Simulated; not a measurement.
# Offsets and T(E) for GaAs/GaP, part 3 of 3

Wanted: offsets, T(E) and decay with thickness for GaAs/GaP. The lead is GaAs zinc blende(001) and the layer set into it GaP zinc blende(001), on a common net of side 4.066 Å (+0.0 % and +4.4 % against typed lattice constants near PBE's). Layer spacings come from each crystal relaxed along the normal on that net, and the joins take bond lengths estimated from both crystals. The first steps treat the bulk crystals alone. r2SCAN has lattice constants of its own, so the true strain differs.

r2SCAN DFT, plane waves, PAW files (the session's first sound run).

So far. Step 14 (T(E) with relaxed joins, stack GaAs 14 / GaP 12 …): At the listed wavevectors the lead's channels close after -0.46 eV and open again at +0.34 eV (grid energies). At +0.54 eV, 0.2 eV over the upper of these grid energies, the mean transmission is 0.26, and at -0.66 eV it is 0.80. In the worse lead the potential repeats within 1 meV, which the program lets pass. Step 15 (Band offsets on the relaxed joins): The valence offset is -0.14 eV.

**16. A repeat with changed settings: output.transmission.temperature = 400.0**

This step: r2SCAN DFT, plane waves, PAW files; ballistic transmission by layer matching, the first crystal as both leads; changed: output.transmission.temperature = 400.0.

System of this step: GaAs (14) / GaP (2). The cell holds 16 atoms: 8 Ga, 7 As and 1 P. Its edges and angles: a = 4.066 Å, b = 4.066 Å, c = 22.150 Å, α = 90.0°, β = 90.0°, γ = 90.0°. Regions: 0: GaAs, 14 atoms (7 Ga and 7 As); 1: GaP, 2 atoms (1 Ga and 1 P). The structure's axis is c.

This run repeats an earlier one, its twin (the barrier run, GaAs 14 / GaP 2), with one setting changed (output.transmission.temperature; files written aside). It is meant to test how the leads' temperature enters. Where the input is shown as a difference, that is against the step before, not the twin.

File input.yaml:

```yaml
crystal:
  lattice:
    - [4.066, 0.0, 0.0]
    - [0.0, 4.066, 0.0]
    - [0.0, 0.0, 22.150039272]
  atoms:
    - { symbol: Ga, position: [0.0, 0.0, 0.0] }
    - { symbol: As, position: [0.5, 0.0, 0.0630848162] }
    - { symbol: Ga, position: [0.5, 0.5, 0.1261696324] }
    - { symbol: As, position: [0.0, 0.5, 0.1892544486] }
    - { symbol: Ga, position: [0.0, 0.0, 0.2523392649] }
    - { symbol: As, position: [0.5, 0.0, 0.3154240811] }
    - { symbol: Ga, position: [0.5, 0.5, 0.3785088973] }
    - { symbol: As, position: [0.0, 0.5, 0.4415937135] }
    - { symbol: Ga, position: [0.0, 0.0, 0.5046785297] }
    - { symbol: As, position: [0.5, 0.0, 0.5677633459] }
    - { symbol: Ga, position: [0.5, 0.5, 0.6308481621] }
    - { symbol: As, position: [0.0, 0.5, 0.6939329783] }
    - { symbol: Ga, position: [0.0, 0.0, 0.7570177946] }
    - { symbol: As, position: [0.5, 0.0, 0.8201026108] }
    - { symbol: Ga, position: [0.5, 0.5, 0.8857084084] }
    - { symbol: P, position: [0.0, 0.5, 0.9442232256] }
kpoints:
  mp_grid: { grid: [6, 6, 1] }
scf:
  occupations: { method: fermi_dirac, width: 0.02585 }
  max_iter: 120
hamiltonian:
  xc: r2scan
output:
  eigenvalues: true
  transmission:
    leads: [[6, 8]]
    kpoints: [[0.0, 0.0]]
    e_range: [-1.86, 2.34]
    de: 0.05
    temperature: 400.0
  write_potential: true
  write_density: true
  volumetric_format: npy
```

Launch:

```sh
dft run input.yaml --threads 4 --pin off --max-ram 10240MiB --backend cpu --events-out ev --progress --plain --runs-dir out
```

The job ended after 6.7 min (4 threads of Arm Neoverse V1, shared host; peak memory 4.7 GiB; 26 min of CPU time).

This step gave:

```
free energy                      : -65140.5567 eV
Fermi energy                     : 8.003 eV
potential step in the lower lead : 0.3 meV
```

One spin. Table of transmission, mean over the listed wavevectors by energy, zero at the Fermi level of the second SCF:

| energy (eV) | transmission, mean over the listed wavevectors |
| --- | --- |
| -1.86 | 2.63 |
| -1.76 | 2.65 |
| -1.61 | 2.68 |
| -1.51 | 2.69 |
| -1.41 | 2.71 |
| -1.31 | 2.72 |
| -1.16 | 2.72 |
| -1.11 | 2.72 |
| -1.06 | 2.72 |
| -0.96 | 2.72 |
| -0.86 | 2.69 |
| -0.71 | 2.60 |
| -0.61 | 2.35 |
| -0.51 | 0.987 |
| -0.36 | 0 |
| -0.26 | 0 |
| -0.16 | 0 |
| -0.06 | 0 |
| -0.01 | 0 |
| 0.09 | 0 |
| 0.19 | 0 |
| 0.29 | 0 |
| 0.39 | 0.899 |
| 0.54 | 0.966 |
| 0.64 | 0.971 |
| 0.74 | 0.952 |
| 0.84 | 0.998 |
| 0.99 | 0.914 |
| 1.09 | 1.01 |
| 1.19 | 1.57 |
| 1.34 | 2.03 |
| 1.44 | 2.18 |
| 1.54 | 2.28 |
| 1.64 | 2.35 |
| 1.79 | 2.42 |
| 1.89 | 2.44 |
| 1.94 | 2.45 |
| 1.99 | 2.45 |
| 2.09 | 2.40 |
| 2.24 | 0.952 |
| 2.34 | 0.975 |

The transmission at the Fermi level of the second SCF comes to 0. At the computed energies it stays below 0.01 from -0.36 to 0.34 eV.

**17. The same cell, other settings**

This step: r2SCAN DFT, plane waves, PAW files; ballistic transmission by layer matching, the first crystal as both leads; changed: scf.mixing.algorithm = "msr1", scf.mixing.beta = 0.9, scf.initial_density.chi_scale = 0.3.

This run repeats an earlier one, its twin (the barrier run, GaAs 14 / GaP 2), with three settings changed (scf.mixing.algorithm, scf.mixing.beta, scf.initial_density.chi_scale; files written aside). It is meant to test whether the numerical route changes the result or only the time. Where the input is shown as a difference, that is against the step before, not the twin.

input.yaml: that of step 16 with these lines changed.

```diff
@@ -27,2 +27,4 @@
   max_iter: 120
+  mixing: { algorithm: msr1, beta: 0.9 }
+  initial_density: { chi_scale: 0.3 }
 hamiltonian:
@@ -36,3 +38,2 @@
     de: 0.05
-    temperature: 400.0
   write_potential: true
```

Elapsed: 2.1 min, on 4 threads; peak memory 2.1 GiB; 8.2 min of CPU time.

One spin. Transmission, mean over the listed wavevectors against energy, zero at the Fermi level:

energy (eV), transmission, mean over the listed wavevectors and a bar:
```
    -1.86       2.63 #############################
    -1.71       2.66 #############################
    -1.56       2.68 ##############################
    -1.41       2.71 ##############################
    -1.26       2.72 ##############################
    -1.16       2.72 ##############################
    -1.11       2.72 ##############################
    -1.01       2.72 ##############################
    -0.86       2.70 ##############################
    -0.71       2.60 #############################
    -0.56       1.85 ####################
    -0.41       0.97 ###########
    -0.26       0.00 
    -0.11       0.00 
    -0.01       0.00 
     0.04       0.00 
     0.19       0.00 
     0.29       0.00 
     0.44       0.94 ##########
     0.59       0.97 ###########
     0.74       0.95 ##########
     0.84       1.00 ###########
     0.89       1.00 ###########
     1.04       0.66 #######
     1.19       1.57 #################
     1.34       2.03 ######################
     1.49       2.23 #########################
     1.64       2.35 ##########################
     1.74       2.40 ##########################
     1.89       2.44 ###########################
     1.94       2.45 ###########################
     2.04       2.43 ###########################
     2.19       2.02 ######################
     2.34       0.98 ###########
```

The mean transmission between -1.86 and +2.34 eV is 1.63 against 1.63 in the twin: no change within 1 %, at 1.8 times the CPU time.

**18. Results**

```json
{
 "valence-band offset (barrier less lead)": "-0.196 eV",
 "conduction-band offset (barrier less lead)": "0.0562 eV",
 "valence-band offset, relaxed joins": "-0.140 eV",
 "conduction-band offset, relaxed joins": "0.113 eV"
}
```

**Reading.** On joins as laid the valence offset is -0.20 eV and the conduction offset +0.06 eV. The second crystal's gap straddles the lead's (type I), so it is a barrier for electrons and for holes. The offsets join the lowest edges, whatever their valley, so carriers of one wavevector can meet a higher barrier. On relaxed joins the offsets are -0.14 and +0.11 eV, of the same type. r2SCAN still narrows gaps, if less than LDA and GGA do, and that error enters the offsets. The transmission is the mean over the listed wavevectors alone, without spin-orbit coupling.

[Logs are printed without paths, hosts, clocks, repeated set-up lines and the standing remarks that a program may print on its own settings, such as how far it seeks lower states.]

[Hosts, paths, dates, database ids (printed as entryN), source tags and the programs' standing remarks are cut or masked in the printed files.]
